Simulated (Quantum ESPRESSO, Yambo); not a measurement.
# BiSI (2H monolayer (Janus)): G0W0 with Yambo, start to end, part 2 of 3

Aim: the G0W0 gap of BiSI (2H monolayer (Janus)) on PBE, step by step.

Quantum ESPRESSO 7.5 and Yambo 5.3.0; PBE and many-body steps on it, plane waves. Known limits of the many-body steps: not at the basis limit; no spin-orbit coupling.

So far. Step 2 (Ground state): The gap is indirect, with the least direct gap 0.57 eV higher. Step 3 (Bands along the symmetry lines): The gap is 1.580 eV, −0.031 eV from the run before at this level.

### Step 4. Empty states on the mesh, 6×6×1 mesh, 152 bands

Level of this step: DFT, PBE, plane waves, norm-conserving pseudopotentials (Quantum ESPRESSO).

The sums over transitions need many empty states on a uniform mesh; this step solves for them.

pw.in

```
&control
  calculation = 'nscf'
  prefix = 'x'
  outdir = 'o'
  pseudo_dir = 'pseudo'
/
&system
  ibrav = 0
  nat = 3
  ntyp = 3
  ecutwfc = 76.0
  nbnd = 152
  force_symmorphic = .true.
/
&electrons
  conv_thr = 1e-9
  electron_maxstep = 80
  diago_full_acc = .true.
  diago_thr_init = 5e-6
/
ATOMIC_SPECIES
  Bi 208.98 Bi.upf
  S 32.06 S.upf
  I 126.9 I.upf
CELL_PARAMETERS angstrom
  4.0858481779 0.0000000000 0.0000000000
  -2.0429240890 3.5384483181 0.0000000000
  0.0000000000 0.0000000000 16.0000000000
ATOMIC_POSITIONS crystal
  Bi 0.3333333333 0.6666666667 0.5171880968
  S 0.6666666667 0.3333333333 0.6097089142
  I 0.6666666667 0.3333333333 0.3731029890
K_POINTS automatic
  6 6 1 0 0 0
```

The run is started by

```bash
$ OMP_NUM_THREADS=1 mpirun -n 4 pw.x -nk 4 -in pw.in > pw.out
```

The program printed:

```text
[banner, memory and clock lines left out]
Program PWSCF v.7.5 starts

     Atomic positions and unit cell read from directory:
     o/x.save/

     Message from routine setup:
     using ibrav=0 with symmetry is DISCOURAGED, use correct ibrav instead

     G-vector sticks info

     bravais-lattice index     =            0
     lattice parameter (alat)  =       7.7211  a.u.
     unit-cell volume          =    1561.0315 (a.u.)^3
     number of atoms/cell      =            3
     number of atomic types    =            3
     number of electrons       =        54.00
     number of Kohn-Sham states=          152
     kinetic-energy cutoff     =      76.0000  Ry
     charge density cutoff     =     304.0000  Ry
     Exchange-correlation= PBE
                           (   1   4   3   4   0   0   0)

     celldm(1)=   7.721134  celldm(2)=   0.000000  celldm(3)=   0.000000
     celldm(4)=   0.000000  celldm(5)=   0.000000  celldm(6)=   0.000000

     crystal axes: (cart. coord. in units of alat)
               a(1) = (   1.000000   0.000000   0.000000 )
               a(2) = (  -0.500000   0.866025   0.000000 )
               a(3) = (   0.000000   0.000000   3.915956 )

     reciprocal axes: (cart. coord. in units 2 pi/alat)
               b(1) = (  1.000000  0.577350 -0.000000 )
               b(2) = (  0.000000  1.154701  0.000000 )
               b(3) = (  0.000000 -0.000000  0.255366 )
     Pseudo is Norm-conserving + core correction, Zval = 23.0
     Generated using ONCVPSP code by D. R. Hamann
     Using radial grid of 1484 points,  7 beta functions with:
     Pseudo is Norm-conserving + core correction, Zval =  6.0
     Generated using ONCVPSP code by D. R. Hamann
     Using radial grid of 1146 points,  6 beta functions with:
     Pseudo is Norm-conserving + core correction, Zval = 25.0
     Generated using ONCVPSP code by D. R. Hamann
     Using radial grid of 1188 points,  8 beta functions with:
     Bi               23.00   208.98000     Bi( 1.00)
     S                 6.00    32.06000     S ( 1.00)
     I                25.00   126.90000     I ( 1.00)

      6 Sym. Ops. (no inversion) found

   Cartesian axes

     site n.     atom                  positions (alat units)
         1        Bi     tau(   1) = (  -0.0000000   0.5773503   2.0252856  )
         2        S      tau(   2) = (   0.5000000   0.2886751   2.3875930  )
         3        I      tau(   3) = (   0.5000000   0.2886751   1.4610547  )

     number of k points=     7
                       cart. coord. in units 2pi/alat
        k(    1) = (   0.0000000   0.0000000   0.0000000), wk =   0.0555556
        k(    2) = (   0.0000000   0.1924501   0.0000000), wk =   0.3333333
        k(    3) = (   0.0000000   0.3849002   0.0000000), wk =   0.3333333
        k(    4) = (   0.0000000  -0.5773503   0.0000000), wk =   0.1666667
        k(    5) = (   0.1666667   0.2886751   0.0000000), wk =   0.3333333
        k(    6) = (   0.1666667   0.4811252   0.0000000), wk =   0.6666667
        k(    7) = (   0.3333333   0.5773503   0.0000000), wk =   0.1111111

     Dense  grid:   139871 G-vectors     FFT dimensions: (  45,  45, 180)

     The potential is recalculated from file :
     o/x.save/charge-density

     Starting wfcs are   30 randomized atomic wfcs +  122 random wfcs

     Band Structure Calculation

     End of band structure calculation

          k = 0.0000 0.0000 0.0000 ( 17531 PWs)   bands (ev):

  -174.9153-153.8805-121.7838-121.7685-121.7685 -91.9652 -91.9652 -91.9440
   -44.1810 -44.1695 -44.1695 -44.1686 -44.1686 -23.2354 -23.2354 -23.1999
   -23.1870 -23.1870 -13.7414 -12.1440  -8.9938  -2.3066  -1.8683  -1.8683
    -1.2613  -0.4271  -0.4271   1.7547   2.1435   2.1435   5.1301   5.7444
[...]
[... 7 further rows ...]
[...]
k = 0.0000 0.1925 0.0000 ( 17475 PWs)   bands (ev):

  -174.9153-153.8804-121.7838-121.7685-121.7684 -91.9652 -91.9652 -91.9440
[...]
[... 7 further rows ...]
[...]
k = 0.0000 0.3849 0.0000 ( 17472 PWs)   bands (ev):

  -174.9153-153.8804-121.7838-121.7684-121.7684 -91.9653 -91.9652 -91.9440
[...]
[... 7 further rows ...]
    34.5085  34.9291  35.0348  35.3027  35.3362  35.9367  36.0899  36.2122
    36.5852  36.5955  36.6986  36.8339  37.3934  37.5135  37.8101  38.1337

          k = 0.0000-0.5774 0.0000 ( 17440 PWs)   bands (ev):

     [... further k-points ...]

     highest occupied, lowest unoccupied level (ev):    -0.4271    1.1533

     XML data file, pseudopotentials, collected wavefunctions
```

Wall time 85 s (4 MPI ranks of Arm Neoverse V1, shared host); peak memory 1.3 GiB.

Numbers from this step:

- gap: 1.580 eV
- k of the valence top: 0, 0, 0
- k of the conduction bottom: 0, -0.5, 0
- least direct gap: 2.182 eV
- k points computed: 7
- lowest point of the top converged band, above the valence top: 37.23 eV

On this mesh the gap is 1.580 eV.

### Step 5. Conversion and set-up

This step: Yambo 5.3.0; conversion and set-up on PBE, plane waves, norm-conserving pseudopotentials.

The states are converted to the many-body program's format and the q mesh is built.

The run is started by

```bash
$ (cd o/x.save; p2y > p2y.log; mv SAVE ../..); yambo > setup.log
```

The program printed:

```text
 Yambo, version 5.3.0

 [02] CORE Variables Setup
 =========================

  [02.01] Unit cells
  ==================

  Cell kind             :  HCP
  Atoms in the cell     :  Bi  S  I
  number of Bi atoms    :  1
  number of S  atoms    :  1
  number of I  atoms    :  1

  List of atomic masses
  Mass of Bi    :  208.9800
  Mass of S     :  32.06000
  Mass of I     :  126.9000

  List of atomic coordinates    : [cc]
  Bi1       : -0.44905E-09   4.4578       15.638      order 1
  S1       :   3.86057   2.22890  18.43493  order 2
  I1       :   3.86057   2.22890  11.28100  order 3

  Alat factors          :   7.72113   6.68670  30.23562 [a.u.]
  Direct lattice volume :   1561.03    [a.u.]
  Direct lattice vectors:  A[ 1 ]  A[ 2 ]  A[ 3 ]
   A[ 1 ]:  1.000000  0.000000  0.000000  [iru]
   7.721134  0.000000  0.000000  [cc]
   A[ 2 ]: -0.500000  1.000000  0.000000  [iru]
  -3.860567  6.686698  0.000000  [cc]
   A[ 3 ]:  0.000000  0.000000  1.000000  [iru]
    0.00000   0.00000  30.23562  [cc]

  Recip. lattice volume :  0.158901 [a.u.]
  Recip. lattice vectors:  B[ 1 ]  B[ 2 ]  B[ 3 ]
   B[ 1 ]:  1.000000  0.500000  0.000000  [iku]
   0.813765  0.469827 -0.000000  [cc]
   B[ 2 ]:  0.000000  1.000000  0.000000  [iku]
   0.000000  0.939654  0.000000  [cc]
   B[ 3 ]:  0.000000  0.000000  1.000000  [iku]
   0.000000 -0.000000  0.207807  [cc]

  [02.02] Symmetries
  ==================

  Inversion symmetry    : yes
  Spatial inversion     : no
  Inversion index       :   7
  K-space Time-reversal : yes
  Magnetic symmetries   : no
  Time-reversal derived K-space symmetries:   7  12
  Group table correct   : yes
  Symmetries units      :  [cc]

   [S  1]:   1.0000       0.0000       0.0000      0.79218E-16   1.0000       0.0000       0.0000       0.0000       1.0000
   [S  2]: -0.500000  0.866025  0.000000 -0.866025 -0.500000  0.000000  0.000000  0.000000  1.000000
   [S  3]: -0.500000 -0.866025  0.000000  0.866025 -0.500000  0.000000  0.000000  0.000000  1.000000
   [S  4]:  -1.0000       0.0000       0.0000     -0.28261E-10   1.0000       0.0000       0.0000       0.0000       1.0000
   [S  5]:  0.500000  0.866025  0.000000  0.866025 -0.500000  0.000000  0.000000  0.000000  1.000000
   [S  6]:  0.500000 -0.866025  0.000000 -0.866025 -0.500000  0.000000  0.000000  0.000000  1.000000
   [S* 7]:  -1.0000      -0.0000      -0.0000     -0.79218E-16  -1.0000      -0.0000      -0.0000      -0.0000      -1.0000
   [S* 8]:  0.500000 -0.866025 -0.000000  0.866025  0.500000 -0.000000 -0.000000 -0.000000 -1.000000
   [S* 9]:  0.500000  0.866025 -0.000000 -0.866025  0.500000 -0.000000 -0.000000 -0.000000 -1.000000
   [S*10]:   1.0000      -0.0000      -0.0000      0.28261E-10  -1.0000      -0.0000      -0.0000      -0.0000      -1.0000
   [S*11]: -0.500000 -0.866025 -0.000000 -0.866025  0.500000 -0.000000 -0.000000 -0.000000 -1.000000
[...]
K/Q-points units:
  rlu = crystal or reduced units; cc = cartesian coordinates; iku = interal k-units

  K [1]          [rlu]:  0.000000  0.000000  0.000000
         WF components:  17531
  K [2]          [rlu]:  0.000000  0.166667  0.000000
         WF components:  17475
  K [3]          [rlu]:  0.000000  0.333333  0.000000
         WF components:  17472
  K [4]          [rlu]:  0.000000 -0.500000  0.000000
         WF components:  17440
  K [5]          [rlu]:  0.166667  0.166667  0.000000
         WF components:  17453
  K [6]          [rlu]:  0.166667  0.333333  0.000000
         WF components:  17474
  K [7]          [rlu]:  0.333333  0.333333  0.000000
         WF components:  17403

  [02.05] Energies & Occupations
  ==============================

  [X] === General ===
  [X] Electronic Temperature                        :  0.000000  0.000000 [eV K]
  [X] Bosonic    Temperature                        :  0.000000  0.000000 [eV K]
  [X] Finite Temperature mode                       : no
  [X] El. density                                   :  0.23344E+24 [cm-3]
  [X] Fermi Level                                   : -0.427118 [eV]

  [X] === Gaps and Widths ===
  [X] Conduction Band Min                           :  1.580414 [eV]
  [X] Valence Band Max                              :  0.000000 [eV]
  [X] Filled Bands                                  :  27
  [X] Empty Bands                                   :   28  152
  [X] Direct Gap                                    :  2.181812 [eV]
  [X] Direct Gap localized at k                     :  1
  [X] Indirect Gap                                  :  1.580414 [eV]
  [X] Indirect Gap between kpts                     :   1   4
  [X] Last valence band width                       :  0.668044 [eV]
  [X] 1st conduction band width                     :  0.824479 [eV]

  E @ K [1]:  [eV]
  -174.4882 -153.4533 -121.3566 -121.3414 -121.3414  -91.5381  -91.5381  -91.5168
[...]
occ @ K [1]
[...]
E @ K [2]:  [eV]
[...]
occ @ K [2]
[...]
E @ K [3]:  [eV]
[...]
occ @ K [3]
[...]
E @ K [4]:  [eV]
[...]
occ @ K [4]
[...]
E @ K [5]:  [eV]
[...]
occ @ K [5]
[...]
E @ K [6]:  [eV]
[...]
occ @ K [6]
[...]
E @ K [7]:  [eV]
[...]
occ @ K [7]
[...]
0.000000  0.000000  0.000000  0.000000  0.000000  0.000000  0.000000  0.000000
   0.000000  0.000000  0.000000  0.000000  0.000000  0.000000  0.000000  0.000000

 [03] Transferred momenta grid and indexing
 ==========================================

 IBZ Q-points                                      :   7
 BZ  Q-points                                      :   36

 K/Q-points units:
 rlu = crystal or reduced units; cc = cartesian coordinates; iku = interal k-units

 Q [1]          [rlu]:  0.000000  0.000000  0.000000
 Q [2]          [rlu]:  0.15246E-16  0.16667       0.0000
 Q [3]          [rlu]:  0.30491E-16  0.33333       0.0000
 Q [4]          [rlu]: -0.45737E-16 -0.50000       0.0000
 Q [5]          [rlu]:  0.166667  0.166667  0.000000
 Q [6]          [rlu]:  0.166667  0.333333  0.000000
 Q [7]          [rlu]:  0.333333  0.333333  0.000000

  [03.01] X indexes
  =================

   [03.01.01] Sigma indexes
   ========================

 [06] Game Over & Game summary
```

(Part 2 of 3 ends here.)

[Paths, hosts, dates, memory and timing lines, banners, echoed tables and standing remarks are left out of the program output.]

[Logs are printed without paths, hosts, clocks, repeated set-up lines and the standing remarks that a program may print on its own settings, such as how far it seeks lower states.]

[Runs of the session that timed out or met a known fault of the program may be left out.]

[Hosts, paths, dates, database ids (printed as entryN), source tags and the programs' standing remarks are cut or masked in the printed files.]
